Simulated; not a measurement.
# The 1T-SnSSe monolayer under a gate

Aim: charge, voltage and capacitance of the 1T-SnSSe monolayer in a field-effect set-up.

Calculated with an electronic-structure code; plane-wave DFT, PBE-D3(BJ), built-in PAW.

## 1. The structure

The cell holds 3 atoms: 1 Se, 1 Sn and 1 S. Its edges and angles: a = 3.785 Å, b = 3.785 Å, c = 35.048 Å, α = 90.0°, β = 90.0°, γ = 120.0°. Vacuum lies along c.

## 2. Relaxing the slab

The starting cell is a guess, so the in-plane lattice and the atoms are relaxed first, with the slab cut off from its images along the normal.

The input, input.yaml:

```yaml
crystal:
  lattice:
    - [3.785, 0.0, 0.0]
    - [-1.8925, 3.2779061533, 0.0]
    - [0.0, 0.0, 35.0478710193]
  atoms:
    - { symbol: Se, position: [0.6666666667, 0.3333333333, 0.4707846588] }
    - { symbol: Sn, position: [0.0, 0.0, 0.5036951836] }
    - { symbol: S, position: [0.3333333333, 0.6666666667, 0.5292153412] }
  periodic: [true, true, false]
kpoints:
  mp_grid: { grid: [12, 12, 1] }
hamiltonian:
  xc: pbe
  dispersion: d3bj
scf:
  occupations: { method: fermi_dirac, width: 0.05 }
  convergence: { dr2_threshold: 1.0e-09 }
relax:
  f_tol: 0.004
  max_steps: 90
  cell: {}
output:
  write_potential: true
  write_density: true
  volumetric_format: npy
```

Run with:

```
$ dft run input.yaml --threads 4 --pin off --max-ram 8192MiB --backend cpu --events-out ev --progress --plain --runs-dir out
```

Numbers of over 12 decimals in the logs are rounded to 6 here.

Log:

```text
Warning: relax.cell: scf.convergence.dr2_threshold = 1e-9 eV is looser than the 2.06681038817e-10 eV advised for a relaxation that steers and ends on the stress (1e-10 eV for each atom of the cell: 3, times the square of relax.cell.stress_2d_tol = 0.05 N/m over 12.0 Å (the atoms' height at the walk's start and 5 Å past either face), 4.150e-2 GPa, over a crystal's default 0.05). What an SCF threshold leaves in a stress goes as its square root, and in the free energy as the threshold itself, and one threshold admits the most on a small cell: [figures from the program's tests cut] Set scf.convergence.dr2_threshold to 2.06681038817e-10 eV or tighter. [rest of the remark cut]
Engine: dft, aarch64-unknown-linux-gnu
Pseudopotentials: kind: paw
Pseudopotential: Se, paw, valence charge 16, recommended cutoff 420 eV (normal), Se.paw
Pseudopotential: Sn, paw, valence charge 14, recommended cutoff 420 eV (normal), Sn.paw
Pseudopotential: S, paw, valence charge 6, recommended cutoff 420 eV (normal), S.paw
Functional definition: PBE
  parameter kappa = 0.804
  parameter beta = 0.066725
  exchange = pbe_x(kappa = kappa, mu = beta*pi^2/3)
  correlation = pbe_c(beta = beta)
Crystal: 3 atoms, lattice volume = 434.835 Å³
Basis set: ecut = 420 eV, 8565 PW (Γ), exchange–correlation on 54×54×480 points (8 copies of the dense FFT grid, shifted against one another)
Bands: 22, of which v1, the nominal top of the filled ones, is band 18 counted from 1 (17 counted from 0)
Symmetry: 6 space group operations
Space group: P3m1 (ITA 156), of the structure as read, at distance tolerance 7.6e-5 Å
k-points: 19 of 144 (time reversal used)
Non-local potential: Se, projectors of the file, l = 0: 2, l = 1: 2, l = 2: 3, l = 3: 1
Non-local potential: Sn, projectors of the file, l = 0: 2, l = 1: 2, l = 2: 2, l = 3: 2
Non-local potential: S, projectors of the file, l = 0: 2, l = 1: 2, l = 2: 2
PAW form: soft (Blöchl's): semilocal exchange-correlation on the pseudo side does not see the compensation charge
PAW one-centre angular grid: Se, 590 points (default); XC on 64 Gauss nodes
PAW one-centre angular grid: Sn, 590 points (default); XC on 64 Gauss nodes
PAW one-centre angular grid: S, 110 points (default); XC on 64 Gauss nodes
Initial density: superposition of atomic densities (neutral atoms: chi_scale 0, normalization atom), corrected by the library's trained network
Initial wavefunctions: pseudopotential atomic-orbital guess
Functional: x = pbe(κ = 0.804, μ = 0.219515), c = pbe(β = 0.066725)
SCF iter   1: F=—  HF=-12394.465400 eV  |F-HF|=—  |Δ(HF+E_count)|=         —  Δρ=1.80e-3  dr2=3.04e-2  ethr=1.77e-3  ⟨swp⟩=16.0  Hψ=3690  notcnv=0
preconditioner: auto → Resta (q_TF=auto, 1.801 Å⁻¹)  ε∞=1.4  [insulator: Δε(μ)=1.256 eV  Ē_g=10.665 eV  σ=0.050 eV  W_gap=1.00  n_scr=20 (ndim 8)  ℏωp=7.1 eV  f_vac=0.825  D(μ)=0.00/eV (n_scr^D=0)  ε∞_Penn≈1.4  vacuum switching on, ρ_ref=8.2e-3 e/Å³]
SCF iter   2: F=—  HF=-12394.457512 eV  |F-HF|=—  |Δ(HF+E_count)|=   7.89e-3  Δρ=6.89e-4  dr2=1.06e-2  ethr=8.44e-5  ⟨swp⟩=4.5  Hψ=1161  notcnv=0
SCF iter   3: F=—  HF=-12394.456704 eV  |F-HF|=—  |Δ(HF+E_count)|=   8.08e-4  Δρ=3.97e-4  dr2=4.27e-3  ethr=2.94e-5  ⟨swp⟩=3.7  Hψ=751  notcnv=0
SCF iter   4: F=—  HF=-12394.456334 eV  |F-HF|=—  |Δ(HF+E_count)|=   3.70e-4  Δρ=2.06e-4  dr2=5.28e-4  ethr=1.19e-5  ⟨swp⟩=2.3  Hψ=529  notcnv=0
SCF iter   5: F=—  HF=-12394.456473 eV  |F-HF|=—  |Δ(HF+E_count)|=   1.39e-4  Δρ=6.07e-5  dr2=3.19e-5  ethr=1.47e-6  ⟨swp⟩=3.6  Hψ=744  notcnv=0
SCF iter   6: F=—  HF=-12394.456512 eV  |F-HF|=—  |Δ(HF+E_count)|=   3.91e-5  Δρ=1.48e-5  dr2=8.24e-7  ethr=8.86e-8  ⟨swp⟩=3.5  Hψ=895  notcnv=0
SCF iter   7: F=—  HF=-12394.456540 eV  |F-HF|=—  |Δ(HF+E_count)|=   2.77e-5  Δρ=3.72e-6  dr2=9.38e-8  ethr=2.29e-9  ⟨swp⟩=3.5  Hψ=1013  notcnv=0
SCF iter   8: F=—  HF=-12394.456540 eV  |F-HF|=—  |Δ(HF+E_count)|=   2.41e-8  Δρ=1.19e-6  dr2=6.12e-9  ethr=2.61e-10  ⟨swp⟩=2.7  Hψ=864  notcnv=0
SCF iter   9: F=-12394.456540 eV  HF=-12394.456540 eV  |F-HF|=1.42e-9  |Δ(HF+E_count)|=   4.29e-9  Δρ=2.39e-7  dr2=2.01e-10  ethr=2.78e-12  ⟨swp⟩=14.0  Hψ=3555  notcnv=0
SCF 1 converged in 9 iterations: F = -12394.456540 eV  dr2 = 2.01e-10
  greatest PAW one-centre occupation: 1.000 electrons in one spin orbital (limit 2), on the Se atom at site 0 (counted from 0), in its partial waves of l = 2
relax step   1: F+E_penalty+E_count = -12394.45653991 eV  Δ(F+E_penalty+E_count) = +0.000e0 eV  max|allowed force component| = 5.180e0 eV/Å  Δτ_max = 0.0000 Å  P = +18.296 N/m  Ω = 434.835 Å³  fix = [c, alpha, beta]  reactions: c +0.000 N/m  (9 SCF iters, accepted)
Crystal: 3 atoms, lattice volume = 442.244 Å³
Basis set: ecut = 420 eV, 8613 PW (Γ), exchange–correlation on 54×54×480 points (8 copies of the dense FFT grid, shifted against one another)
Initial density: handed on by an earlier stage of this run
Initial wavefunctions: those handed on with the density
iter 1 solved again at ethr=3.17e-4 eV; its pass at ethr=3.10e-3 eV (dr2=1.14e-1 eV) is discarded
SCF iter   1: F=—  HF=-12396.182876 eV  |F-HF|=—  |Δ(HF+E_count)|=         —  Δρ=4.29e-3  dr2=1.12e-1  ethr=3.17e-4  ⟨swp⟩=2.2  Hψ=3566  notcnv=0
preconditioner: auto → Resta (q_TF=auto, 1.796 Å⁻¹)  ε∞=1.5  [insulator: Δε(μ)=1.499 eV  Ē_g=10.137 eV  σ=0.050 eV  W_gap=1.00  n_scr=20 (ndim 8)  ℏωp=7.1 eV  f_vac=0.818  D(μ)=0.00/eV (n_scr^D=0)  ε∞_Penn≈1.5  vacuum switching on, ρ_ref=7.5e-3 e/Å³]
SCF iter   2: F=—  HF=-12396.160596 eV  |F-HF|=—  |Δ(HF+E_count)|=   2.23e-2  Δρ=2.12e-3  dr2=3.03e-2  ethr=3.11e-4  ⟨swp⟩=4.3  Hψ=791  notcnv=0
SCF iter   3: F=—  HF=-12396.160078 eV  |F-HF|=—  |Δ(HF+E_count)|=   5.18e-4  Δρ=1.29e-3  dr2=2.94e-2  ethr=8.42e-5  ⟨swp⟩=4.1  Hψ=870  notcnv=0
SCF iter   4: F=—  HF=-12396.156389 eV  |F-HF|=—  |Δ(HF+E_count)|=   3.69e-3  Δρ=7.05e-4  dr2=1.66e-3  ethr=8.15e-5  ⟨swp⟩=3.2  Hψ=742  notcnv=0
SCF iter   5: F=—  HF=-12396.156428 eV  |F-HF|=—  |Δ(HF+E_count)|=   3.98e-5  Δρ=1.41e-4  dr2=6.05e-5  ethr=4.61e-6  ⟨swp⟩=3.3  Hψ=830  notcnv=0
SCF iter   6: F=—  HF=-12396.156415 eV  |F-HF|=—  |Δ(HF+E_count)|=   1.37e-5  Δρ=4.02e-5  dr2=4.37e-6  ethr=1.68e-7  ⟨swp⟩=2.8  Hψ=809  notcnv=0
SCF iter   7: F=—  HF=-12396.156414 eV  |F-HF|=—  |Δ(HF+E_count)|=   4.67e-7  Δρ=8.19e-6  dr2=1.26e-7  ethr=1.21e-8  ⟨swp⟩=3.1  Hψ=828  notcnv=0
SCF iter   8: F=—  HF=-12396.156436 eV  |F-HF|=—  |Δ(HF+E_count)|=   2.16e-5  Δρ=2.22e-6  dr2=1.39e-8  ethr=3.50e-10  ⟨swp⟩=3.0  Hψ=872  notcnv=0
SCF iter   9: F=—  HF=-12396.156436 eV  |F-HF|=—  |Δ(HF+E_count)|=   1.75e-8  Δρ=5.85e-7  dr2=1.28e-9  ethr=3.85e-11  ⟨swp⟩=3.1  Hψ=837  notcnv=0
[...]
SCF iter   5: F=—  HF=-12396.932619 eV  |F-HF|=—  |Δ(HF+E_count)|=   2.07e-4  Δρ=1.33e-4  dr2=9.20e-5  ethr=3.46e-6  ⟨swp⟩=3.6  Hψ=802  notcnv=0
SCF iter   6: F=—  HF=-12396.932580 eV  |F-HF|=—  |Δ(HF+E_count)|=   3.86e-5  Δρ=4.37e-5  dr2=6.53e-6  ethr=2.55e-7  ⟨swp⟩=3.1  Hψ=787  notcnv=0
SCF iter   7: F=—  HF=-12396.932580 eV  |F-HF|=—  |Δ(HF+E_count)|=   2.14e-7  Δρ=7.22e-6  dr2=2.42e-7  ethr=1.81e-8  ⟨swp⟩=3.4  Hψ=914  notcnv=0
SCF iter   8: F=—  HF=-12396.932604 eV  |F-HF|=—  |Δ(HF+E_count)|=   2.41e-5  Δρ=2.97e-6  dr2=3.49e-8  ethr=6.73e-10  ⟨swp⟩=3.0  Hψ=865  notcnv=0
SCF iter   9: F=—  HF=-12396.932604 eV  |F-HF|=—  |Δ(HF+E_count)|=   3.72e-8  Δρ=5.86e-7  dr2=1.76e-9  ethr=9.71e-11  ⟨swp⟩=4.0  Hψ=977  notcnv=0
SCF iter  10: F=-12396.932604 eV  HF=-12396.932604 eV  |F-HF|=4.17e-10  |Δ(HF+E_count)|=   1.10e-9  Δρ=1.71e-7  dr2=3.05e-10  ethr=2.78e-12  ⟨swp⟩=11.2  Hψ=2915  notcnv=0
SCF 3 converged in 10 iterations: F = -12396.932604 eV  dr2 = 3.05e-10
relax step   3: F+E_penalty+E_count = -12396.93260384 eV  Δ(F+E_penalty+E_count) = -7.762e-1 eV  max|allowed force component| = 1.357e0 eV/Å  Δτ_max = 0.1947 Å  P = +1.190 N/m  Ω = 441.005 Å³  energy of the carried Pulay correction = -4.609e-4 eV  fix = [c, alpha, beta]  reactions: c +0.000 N/m  (10 SCF iters, accepted)
[...]
relax step   4: F+E_penalty+E_count = -12397.06380741 eV  Δ(F+E_penalty+E_count) = -1.312e-1 eV  max|allowed force component| = 8.175e-1 eV/Å  Δτ_max = 0.2000 Å  P = -1.467 N/m  Ω = 433.549 Å³  energy of the carried Pulay correction = +9.682e-5 eV  fix = [c, alpha, beta]  reactions: c -0.000 N/m  (10 SCF iters, accepted)
[...]
relax step   5: F+E_penalty+E_count = -12397.10620382 eV  Δ(F+E_penalty+E_count) = -4.240e-2 eV  max|allowed force component| = 1.587e-1 eV/Å  Δτ_max = 0.0580 Å  P = -0.609 N/m  Ω = 431.604 Å³  energy of the carried Pulay correction = +2.439e-4 eV  fix = [c, alpha, beta]  reactions: c -0.000 N/m  (9 SCF iters, accepted)
[...]
relax step   6: F+E_penalty+E_count = -12397.10979550 eV  Δ(F+E_penalty+E_count) = -3.592e-3 eV  max|allowed force component| = 2.415e-2 eV/Å  Δτ_max = 0.0067 Å  P = -0.169 N/m  Ω = 427.930 Å³  energy of the carried Pulay correction = +5.236e-4 eV  fix = [c, alpha, beta]  reactions: c -0.000 N/m  (9 SCF iters, accepted)
[...]
relax step   7: F+E_penalty+E_count = -12397.11031009 eV  Δ(F+E_penalty+E_count) = -5.146e-4 eV  max|allowed force component| = 1.671e-2 eV/Å  Δτ_max = 0.0040 Å  P = -0.021 N/m  Ω = 426.170 Å³  energy of the carried Pulay correction = +6.583e-4 eV  fix = [c, alpha, beta]  reactions: c -0.000 N/m  (7 SCF iters, accepted)
[...]
relax step   8: F+E_penalty+E_count = -12397.11034475 eV  Δ(F+E_penalty+E_count) = -3.466e-5 eV  max|allowed force component| = 3.839e-4 eV/Å  Δτ_max = 0.0010 Å  P = -0.002 N/m  Ω = 425.920 Å³  energy of the carried Pulay correction = +6.775e-4 eV  fix = [c, alpha, beta]  reactions: c -0.000 N/m  (6 SCF iters, accepted)
Initial wavefunctions: pseudopotential atomic-orbital guess (no wavefunctions were taken with the density)
iter 1 solved again at ethr=4.48e-7 eV; its pass at ethr=3.10e-3 eV (dr2=1.61e-4 eV) is discarded
SCF iter   1: F=—  HF=-12397.110005 eV  |F-HF|=—  |Δ(HF+E_count)|=         —  Δρ=8.26e-6  dr2=4.66e-8  ethr=4.48e-7  ⟨swp⟩=5.5  Hψ=4982  notcnv=0
eigensolver tolerance schedule: the retry pair's looser diagonalisation over-reported the residual by 3458.51 of it (diagonalisation noise at 1.00 of the residual, at the tolerance the schedule requests for it); recorded, not acted on — ethr = c·dr2/N_el stays at c = 1.0e-1
preconditioner: auto → Resta (q_TF=auto, 1.807 Å⁻¹)  ε∞=1.6  [insulator: Δε(μ)=0.932 eV  Ē_g=9.495 eV  σ=0.050 eV  W_gap=1.00  n_scr=20 (ndim 8)  ℏωp=7.2 eV  f_vac=0.802  D(μ)=0.00/eV (n_scr^D=0)  ε∞_Penn≈1.6  vacuum switching on, ρ_ref=6.5e-3 e/Å³]
SCF iter   2: F=—  HF=-12397.110001 eV  |F-HF|=—  |Δ(HF+E_count)|=   3.56e-6  Δρ=4.18e-6  dr2=1.49e-8  ethr=1.29e-10  ⟨swp⟩=4.9  Hψ=1361  notcnv=0
SCF iter   3: F=—  HF=-12397.110001 eV  |F-HF|=—  |Δ(HF+E_count)|=   4.06e-8  Δρ=1.50e-6  dr2=4.21e-8  ethr=4.15e-11  ⟨swp⟩=3.1  Hψ=796  notcnv=0
SCF iter   4: F=—  HF=-12397.110001 eV  |F-HF|=—  |Δ(HF+E_count)|=   2.54e-9  Δρ=8.86e-7  dr2=1.45e-8  ethr=4.15e-11  ⟨swp⟩=2.5  Hψ=574  notcnv=0
SCF iter   5: F=-12397.110001 eV  HF=-12397.110001 eV  |F-HF|=7.82e-10  |Δ(HF+E_count)|=  8.73e-10  Δρ=4.26e-7  dr2=2.38e-10  ethr=2.78e-12  ⟨swp⟩=14.6  Hψ=3722  notcnv=0
SCF 9 converged in 5 iterations: F = -12397.110001 eV  dr2 = 2.38e-10
relax step   9: F+E_penalty+E_count = -12397.11000135 eV  Δ(F+E_penalty+E_count) = +3.434e-4 eV  max|allowed force component| = 4.089e-4 eV/Å  Δτ_max = 0.0000 Å  P = -0.023 N/m  Ω = 425.920 Å³  fix = [c, alpha, beta]  reactions: c -0.000 N/m  stress off target by 2.34e-2 N/m on what of the cell is left free  SCF on the basis re-selected at this cell (its energy is not comparable with the rows above)  (5 SCF iters)
basis re-selected at this cell: Δ(F+E_penalty+E_count) = +3.434e-4 eV, ΔP = -0.021 N/m vs the last step (what re-selecting the basis moved, of the pressure what is left beyond the Pulay correction that the steps carried, after the strain that the cell walked since its last selection, with what the two solves' SCF thresholds leave and, on support functions, any second-order correction that the steps lacked; it is no m [...]
SCF converged after 5 iterations
Free energy (F): -12397.110001 eV
Harris-Foulkes:  -12397.110001 eV  (|F-HF|=7.82e-10)
Internal energy: -12397.109994 eV  (E = F + TS)
E sigma→0 (E₀):  -12397.109998 eV
Entropy (-TS):   -0.000007 eV (-0.002 meV/atom)
Fermi energy:    -5.661975 eV
--- Per-component energies (eV) ---
  E_band       = -979.636221
  E_kinetic    = 411.825543
  E_local      = -74271.637098  (includes V_loc(G=0)·N_el)
  E_nonlocal   = -597.863889
  E_hartree    = 36953.591012
  E_xc         = -581.771308
  E_vxc        = -279.336840  (∫ρ·V_xc dr)
  E_paw        = -6653.420010  (= ΣΔE_a)
  E_vpaw       = -149.806188  (= ΣTr[D̂ρ^β])
  E_aug_tail   = -0.000597  (compensation charges beyond the density's cutoff)
  E_ewald      = 32342.892587
  E_disp       = -0.726233  (pairwise vdW)
  E_smearing   = -0.000007  (= −TS)
  E_closure    = -0.000000  (closes the sum)
  Σ components = -12397.110001   (vs F -12397.110001, Δ=0.00e0)
--- Forces (eV/Å), atoms counted from 1 ---
  atom   1  Se     0.00000000    -0.00000000    -0.00031122
  atom   2  Sn     0.00000000    -0.00000000     0.00040919
  atom   3  S     -0.00000000     0.00000000    -0.00009709
  max |Σ_I F_I| component: 8.79e-7 eV/Å
--- 2D stress c σ (N/m, compression-positive) ---
       -0.023413       0.000000       0.000000
        0.000000      -0.023413       0.000000
        0.000000       0.000000      -0.000000
  P = ½ c Tr σ = -0.0234 N/m
--- Band table (eV; the first three rows and the last of 19) ---
  k-point 0: bands = [... 14 lower, -7.0830, -7.0830, -6.1492, -6.1492, -4.4180, -2.8284, -1.3191, -1.3191]
  k-point 1: bands = [... 14 lower, -7.3386, -7.2347, -6.6019, -6.1625, -4.0815, -2.3994, -1.4843, -1.1534]
  k-point 2: bands = [... 14 lower, -7.5856, -7.4540, -7.2103, -6.2301, -3.8155, -2.0886, -1.0509, -0.7649]
  k-point 18: bands = [... 14 lower, -9.8253, -9.5502, -7.1941, -7.0446, -4.1649, -0.7555, -0.6485, 0.6047]
  the weakly bound empty levels are not read free of the cell's end (no_gap_told)
--- Relaxed structure (8 steps of the walk, 8 accepted, 1 SCFs on fresh bases) ---
  F+E_penalty+E_count = -12397.11000135 eV   max|allowed force component| = 4.089e-4 eV/Å   (the final SCF, on the basis selected at the relaxed cell)
  cell:  # Å, volume = 425.9198 Å³
    - [3.746000, -2.8865905565597836e-18, 0]
    - [-1.873000, 3.244131, 0]
    - [0, 0, 35.0478710193]
  atoms:
    - { symbol: Se, position: [0.666667, 0.333333, 0.456495] }
    - { symbol: Sn, position: [6.619521719234063e-19, 0, 0.502729] }
    - { symbol: S, position: [0.333333, 0.666667, 0.544471] }
```

The job ended after 35 s (4 threads of Arm Neoverse V2, shared host; peak memory 0.76 GiB).

Step by step:

| step | energy less that of the first step (eV) | largest force component (eV/Å) | volume (Å³) |
| --- | --- | --- | --- |
| 1 | 0.0000 | 5.1798 | 434.83 |
| 2 | -1.6999 | 3.3378 | 442.24 |
| 3 | -2.4761 | 1.3570 | 441.00 |
| 4 | -2.6073 | 0.8175 | 433.55 |
| 5 | -2.6497 | 0.1587 | 431.60 |
| 6 | -2.6533 | 0.0241 | 427.93 |
| 7 | -2.6538 | 0.0167 | 426.17 |
| 8 | -2.6538 | 0.0004 | 425.92 |
| 9* | -2.6535 | 0.0004 | 425.92 |

Relaxation steps marked * repeat the geometry before them on a plane-wave basis chosen anew for their cell, so energy and pressure can jump there.

Forces are held to the 6 operations that the run works with; a distortion that breaks them can't arise in this run.

| cell as run | before | after | change |
| --- | --- | --- | --- |
| a (Å) | 3.785 | 3.746 | -1.0 % |
| b (Å) | 3.785 | 3.746 | -1.0 % |

The atoms that moved most (Å, along periodic axes as changes of fractional coordinates times the final cell, across vacuum about the mean position):

| atom | dx | dy | dz | length |
| --- | --- | --- | --- | --- |
| S3 | 0.000 | 0.000 | 0.535 | 0.535 |
| Se1 | 0.000 | 0.000 | -0.501 | 0.501 |
| Sn2 | 0.000 | 0.000 | -0.034 | 0.034 |

Final coordinates:

```xyz
3
Lattice="3.7460 0.0000 0.0000 -1.8730 3.2441 0.0000 0.0000 0.0000 35.0479" Properties=species:S:1:pos:R:3
Se    1.8730    1.0814   15.9992
Sn    0.0000    0.0000   17.6196
S     0.0000    2.1628   19.0825
```

The lattice constant a goes from 3.785 to 3.746 Å.

[end of part 1 of 3]

[Logs are printed without paths, hosts, clocks, repeated set-up lines and the standing remarks that a program may print on its own settings, such as how far it seeks lower states.]

[Hosts, paths, dates, database ids (printed as entryN), source tags and the programs' standing remarks are cut or masked in the printed files.]

[Maps of the electrostatic potential energy from the program leave out the sawtooth potential of an applied field or a dipole correction, so their vacuum need not be flat; planar profiles and work functions include it.]
